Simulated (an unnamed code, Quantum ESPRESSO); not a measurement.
# Tuning the work function of W(110), part 3 of 9

Aim: how a monolayer of each of several elements shifts the work function of W(110).

Quantum ESPRESSO 7.5; plane-wave DFT, PBE, GBRV ultrasoft pseudopotentials; geometry by the unnamed code with PAW datasets.

So far. Step 3 (SCF with pw.x, clean face): The run needed 21 iterations to bring the estimated error under 1e-07 Ry; the largest force on any atom, held or free, is 0.68 eV/Å. Step 3 (SCF with pw.x, clean face): Inside the slab this potential holds the local part of the pseudopotentials, which can be repulsive at the nuclei; only its value in the vacuum has a meaning of its own.

### 4. Projections on atomic orbitals, clean face

projwfc.x splits the states by atom and orbital; the spilling says how much the atomic basis misses.

Input file clean.pdos.in:

```
&projwfc
  prefix = 'clean.esm'
  outdir = './out'
  filpdos = 'clean.pdos'
  Emin = -12.867
  Emax = -0.867
  DeltaE = 0.1
  ngauss = 0
  degauss = 0.01
/
```

On the command line:

```sh
$ OMP_NUM_THREADS=1 mpirun -n 4 projwfc.x -in clean.pdos.in > clean.pdos.out
```

Numbers of over 12 decimals in the logs are rounded to 6 here.

What it wrote:

```text
[banner, memory and clock lines left out]
Program PROJWFC v.7.5 starts

          URL

     ./out/clean.esm.save/

     IMPORTANT: XC functional enforced from input :
     Exchange-correlation= PBE
                           (   1   4   3   4   0   0   0)
     Any further DFT definition will be discarded
     Please, verify this is what you really want

     negative rho (up, down):  3.325E-01 0.000E+00

     Gaussian broadening (read from input): ngauss,degauss=   0    0.010000

     Calling projwave ....
     one sub-group per band group will be used

     linear algebra parallelized on   4 procs

  Problem Sizes
  natomwfc =           65
  nx       =           33
  nbnd     =           42
  nkstot   =           31
  npwx     =         1381
  nkb      =          130

     Atomic states used for projection
     (read from pseudopotential files):

     state #   1: atom   1 (W  ), wfc  1 (l=0 m= 1)
     state #   2: atom   1 (W  ), wfc  2 (l=1 m= 1)
     state #   3: atom   1 (W  ), wfc  2 (l=1 m= 2)
     state #   4: atom   1 (W  ), wfc  2 (l=1 m= 3)
     state #   5: atom   1 (W  ), wfc  3 (l=2 m= 1)
     state #   6: atom   1 (W  ), wfc  3 (l=2 m= 2)
     state #   7: atom   1 (W  ), wfc  3 (l=2 m= 3)
     state #   8: atom   1 (W  ), wfc  3 (l=2 m= 4)
     state #   9: atom   1 (W  ), wfc  3 (l=2 m= 5)
     state #  10: atom   1 (W  ), wfc  4 (l=0 m= 1)
     state #  11: atom   1 (W  ), wfc  5 (l=1 m= 1)
     state #  12: atom   1 (W  ), wfc  5 (l=1 m= 2)
     state #  13: atom   1 (W  ), wfc  5 (l=1 m= 3)
     state #  14: atom   2 (W  ), wfc  1 (l=0 m= 1)
     state #  15: atom   2 (W  ), wfc  2 (l=1 m= 1)
     state #  16: atom   2 (W  ), wfc  2 (l=1 m= 2)
     state #  17: atom   2 (W  ), wfc  2 (l=1 m= 3)
     state #  18: atom   2 (W  ), wfc  3 (l=2 m= 1)
     state #  19: atom   2 (W  ), wfc  3 (l=2 m= 2)
     state #  20: atom   2 (W  ), wfc  3 (l=2 m= 3)
     state #  21: atom   2 (W  ), wfc  3 (l=2 m= 4)
     state #  22: atom   2 (W  ), wfc  3 (l=2 m= 5)
     state #  23: atom   2 (W  ), wfc  4 (l=0 m= 1)
     state #  24: atom   2 (W  ), wfc  5 (l=1 m= 1)
     state #  25: atom   2 (W  ), wfc  5 (l=1 m= 2)
     state #  26: atom   2 (W  ), wfc  5 (l=1 m= 3)
     state #  27: atom   3 (W  ), wfc  1 (l=0 m= 1)
     state #  28: atom   3 (W  ), wfc  2 (l=1 m= 1)
     state #  29: atom   3 (W  ), wfc  2 (l=1 m= 2)
     state #  30: atom   3 (W  ), wfc  2 (l=1 m= 3)
     state #  31: atom   3 (W  ), wfc  3 (l=2 m= 1)
     state #  32: atom   3 (W  ), wfc  3 (l=2 m= 2)
     state #  33: atom   3 (W  ), wfc  3 (l=2 m= 3)
     state #  34: atom   3 (W  ), wfc  3 (l=2 m= 4)
     state #  35: atom   3 (W  ), wfc  3 (l=2 m= 5)
     state #  36: atom   3 (W  ), wfc  4 (l=0 m= 1)
     state #  37: atom   3 (W  ), wfc  5 (l=1 m= 1)
     state #  38: atom   3 (W  ), wfc  5 (l=1 m= 2)
     state #  39: atom   3 (W  ), wfc  5 (l=1 m= 3)
     state #  40: atom   4 (W  ), wfc  1 (l=0 m= 1)
     state #  41: atom   4 (W  ), wfc  2 (l=1 m= 1)
     state #  42: atom   4 (W  ), wfc  2 (l=1 m= 2)
     state #  43: atom   4 (W  ), wfc  2 (l=1 m= 3)
     state #  44: atom   4 (W  ), wfc  3 (l=2 m= 1)
     state #  45: atom   4 (W  ), wfc  3 (l=2 m= 2)
     state #  46: atom   4 (W  ), wfc  3 (l=2 m= 3)
     state #  47: atom   4 (W  ), wfc  3 (l=2 m= 4)
     state #  48: atom   4 (W  ), wfc  3 (l=2 m= 5)
     state #  49: atom   4 (W  ), wfc  4 (l=0 m= 1)
     state #  50: atom   4 (W  ), wfc  5 (l=1 m= 1)
     state #  51: atom   4 (W  ), wfc  5 (l=1 m= 2)
     state #  52: atom   4 (W  ), wfc  5 (l=1 m= 3)
     state #  53: atom   5 (W  ), wfc  1 (l=0 m= 1)
     state #  54: atom   5 (W  ), wfc  2 (l=1 m= 1)
     state #  55: atom   5 (W  ), wfc  2 (l=1 m= 2)
     state #  56: atom   5 (W  ), wfc  2 (l=1 m= 3)
     state #  57: atom   5 (W  ), wfc  3 (l=2 m= 1)
     state #  58: atom   5 (W  ), wfc  3 (l=2 m= 2)
     state #  59: atom   5 (W  ), wfc  3 (l=2 m= 3)
     state #  60: atom   5 (W  ), wfc  3 (l=2 m= 4)
     state #  61: atom   5 (W  ), wfc  3 (l=2 m= 5)
     state #  62: atom   5 (W  ), wfc  4 (l=0 m= 1)
     state #  63: atom   5 (W  ), wfc  5 (l=1 m= 1)
     state #  64: atom   5 (W  ), wfc  5 (l=1 m= 2)
     state #  65: atom   5 (W  ), wfc  5 (l=1 m= 3)

[... projections of each state ...]
Lowdin Charges:

     Atom #   1: total charge =  13.9802, s =  2.4054,
     Atom #   1: total charge =  13.9802, p =  6.9446, pz=  2.2512, px=  2.3497, py=  2.3436,
     Atom #   1: total charge =  13.9802, d =  4.6303, dz2=  0.8399, dxz=  0.8151, dyz=  1.0046, dx2-y2=  0.8511, dxy=  1.1196,
     Atom #   2: total charge =  13.9889, s =  2.3003,
     Atom #   2: total charge =  13.9889, p =  7.0387, pz=  2.3557, px=  2.3349, py=  2.3481,
     Atom #   2: total charge =  13.9889, d =  4.6499, dz2=  0.9917, dxz=  0.7475, dyz=  1.0517, dx2-y2=  0.8118, dxy=  1.0472,
     Atom #   3: total charge =  13.9972, s =  2.2987,
     Atom #   3: total charge =  13.9972, p =  7.0251, pz=  2.3431, px=  2.3403, py=  2.3417,
     Atom #   3: total charge =  13.9972, d =  4.6734, dz2=  0.9814, dxz=  0.7465, dyz=  1.0785, dx2-y2=  0.8293, dxy=  1.0377,
     Atom #   4: total charge =  13.9890, s =  2.3003,
     Atom #   4: total charge =  13.9890, p =  7.0369, pz=  2.3545, px=  2.3349, py=  2.3475,
     Atom #   4: total charge =  13.9890, d =  4.6518, dz2=  0.9890, dxz=  0.7512, dyz=  1.0531, dx2-y2=  0.8131, dxy=  1.0455,
     Atom #   5: total charge =  13.9805, s =  2.4013,
     Atom #   5: total charge =  13.9805, p =  6.9425, pz=  2.2483, px=  2.3503, py=  2.3439,
     Atom #   5: total charge =  13.9805, d =  4.6367, dz2=  0.8417, dxz=  0.8161, dyz=  1.0157, dx2-y2=  0.8506, dxy=  1.1126,
     Spilling Parameter:   0.0009

Note: The following floating-point exceptions are signalling: IEEE_DIVIDE_BY_ZERO IEEE_UNDERFLOW_FLAG
Note: The following floating-point exceptions are signalling: IEEE_DIVIDE_BY_ZERO IEEE_UNDERFLOW_FLAG
Note: The following floating-point exceptions are signalling: IEEE_DIVIDE_BY_ZERO IEEE_UNDERFLOW_FLAG
Note: The following floating-point exceptions are signalling: IEEE_DIVIDE_BY_ZERO IEEE_UNDERFLOW_FLAG
```

This step gave:

* spilling of the projection: 9.00e-4

Projected DOS an atom over height of the atomic layer and energy from the Fermi level. Columns are the atomic layers from the bottom up.

Values in states/eV, 22 rows by 5 columns, each cell a mean:
```
0.98 1.02 0.95 1.01 1.00
0.99 0.76 0.71 0.75 0.98
0.96 0.71 0.83 0.72 0.96
1.38 0.55 0.56 0.53 1.31
1.06 0.23 0.27 0.24 1.07
0.83 0.31 0.32 0.31 0.79
1.74 0.75 0.78 0.77 1.76
1.61 1.03 1.24 1.00 1.61
1.11 1.08 1.28 1.11 1.06
1.24 1.23 1.28 1.21 1.18
1.30 1.66 1.41 1.67 1.29
0.80 1.39 1.66 1.40 0.83
0.33 0.50 0.36 0.50 0.33
0.87 1.06 0.87 1.05 0.86
0.68 1.01 0.75 1.02 0.76
0.54 1.12 1.00 1.13 0.57
0.33 0.69 0.75 0.68 0.34
0.27 0.59 0.69 0.59 0.28
0.15 0.25 0.24 0.24 0.15
0.09 0.19 0.22 0.19 0.09
0.06 0.12 0.11 0.12 0.06
0.05 0.10 0.09 0.10 0.06
```
Columns: height of the atomic layer (Å) from -4.47 to 4.47; rows upwards: energy from the Fermi level (eV) from -8 to 1.5.

The atomic orbitals miss 0.1 % of the occupied states; for empty states the projections can miss much more.

### 5. Geometry from the unnamed code, Si overlayer

Level of this step: plane-wave DFT, PBE, unnamed-code PAW (unnamed code).

System of this step: W(110), 5 layers, one monolayer of Si on longbridge sites. The cell holds 6 atoms: 5 W and 1 Si. Cell: a = 2.737 Å, b = 2.737 Å, c = 27.938 Å, α = 90.0°, β = 90.0°, γ = 70.5°. It derives from W. Vacuum lies along c.

Input file input.yaml:

```yaml
crystal:
  lattice:
    - [2.2344574285, -1.58, 0.0]
    - [2.2344574285, 1.58, 0.0]
    - [0.0, 0.0, 27.9378297142]
  atoms:
    - { symbol: W, position: [0.0, 0.0, 0.2970882164] }
    - { symbol: W, position: [0.5, 0.5, 0.3770678516] }
    - { symbol: W, position: [0.0, 0.0, 0.4570474868] }
    - { symbol: W, position: [0.5, 0.5, 0.537027122] }
    - { symbol: W, position: [0.0, 0.0, 0.6170067572] }
    - { symbol: Si, position: [0.5, 0.5, 0.6966951172] }
kpoints:
  mp_grid: { grid: [10, 10, 1] }
hamiltonian:
  xc: pbe
scf:
  occupations: { method: fermi_dirac, width: 0.1 }
  convergence: { dr2_threshold: 1.0e-08 }
efield:
  axis: 3
  dipole_correction: true
  ramp_position: 0.97
  ramp_width: 0.04
relax:
  f_tol: 0.01
  constraints: [{ sites: [0, 1, 2] }]
output:
  write_potential: true
  write_density: true
  volumetric_format: npy
```

On the command line:

```sh
$ dft run input.yaml --threads 4 --pin off --max-ram 8192MiB --backend cpu --events-out ev --progress --plain --runs-dir out
```

What it wrote:

```text
[...]
Crystal: 6 atoms, lattice volume = 197.266 Å³
Basis set: ecut = 420 eV, 3911 PW (Γ), exchange–correlation on 40×40×384 points (8 copies of the dense FFT grid, shifted against one another)
Bands: 45, of which v1, the nominal top of the filled ones, is band 37 counted from 1 (36 counted from 0)
Symmetry: 4 space group operations
[...]
F+E_penalty+E_count = -52557.83951600 eV   max|allowed force component| = 1.935e-4 eV/Å
  atoms:
    - { symbol: W, position: [0.0, 0.0, 0.2970882164] }
    - { symbol: W, position: [0.5, 0.5, 0.3770678516] }
    - { symbol: W, position: [0.0, 0.0, 0.457047] }
    - { symbol: W, position: [0.5, 0.5, 0.537860] }
    - { symbol: W, position: [0, 0, 0.618692] }
    - { symbol: Si, position: [0.5, 0.5, 0.694179] }
[key lines of the parts left out:]
SCF converged after 5 iterations
Free energy (F): -52557.839516 eV
Fermi energy:    7.257844 eV
Dipole field:    D = -0.010828 V/Å  (p = -0.011805 e·Å, saw-weighted, corrected)
Work function:   Φ+ = 5.2196 eV   Φ− = 4.9170 eV
```

Wall time 30 s (4 threads); peak memory 0.62 GiB; 2 min of CPU time.

Relaxation path:

```csv
step,energy less that of the first step (eV),largest force component (eV/Å)
1,0.0000,0.8949
2,0.0440,1.5120
3,-0.0473,0.1127
4,-0.0478,0.0109
5,-0.0478,0.0002
```

Relaxation step 2 was tried and not accepted.

The atoms that moved most (Å):

```csv
atom,dx,dy,dz,length
Si6,0.000,0.000,-0.070,0.070
W5,0.000,0.000,0.047,0.047
W4,0.000,0.000,0.023,0.023
```

The relaxed structure:

```xyz
6
Lattice="2.2345 -1.5800 0.0000 2.2345 1.5800 0.0000 0.0000 0.0000 27.9378" Properties=species:S:1:pos:R:3
W     0.0000    0.0000    8.3000
W     2.2345    0.0000   10.5345
W     0.0000    0.0000   12.7689
W     2.2345    0.0000   15.0266
W     0.0000    0.0000   17.2849
Si    2.2345    0.0000   19.3939
```

The relaxation lowers the energy by 8 meV an atom. Held were the atoms numbered 1, 2 and 3; the forces quoted are those on the free ones.

Numbers from this step:

| Quantity | Value |
| --- | --- |
| free energy | -52557.8395 eV |
| energy at zero smearing | -52557.7808 eV |
| smearing term TS | 0.1173 eV |
| Fermi energy | 7.258 eV |
| work function of the upper face | 5.220 eV |
| work function of the lower face | 4.917 eV |
| dipole along the normal | -0.01180 e·Å |

[end of part 3 of 9]

[Logs are printed without paths, hosts, clocks, repeated set-up lines and the standing remarks that a program may print on its own settings, such as how far it seeks lower states.]

[Hosts, paths, dates, database ids (printed as entryN), source tags and the programs' standing remarks are cut or masked in the printed files.]

[Maps of the electrostatic potential energy from the unnamed code leave out the sawtooth potential of an applied field or a dipole correction, so their vacuum need not be flat; planar profiles and work functions include it.]
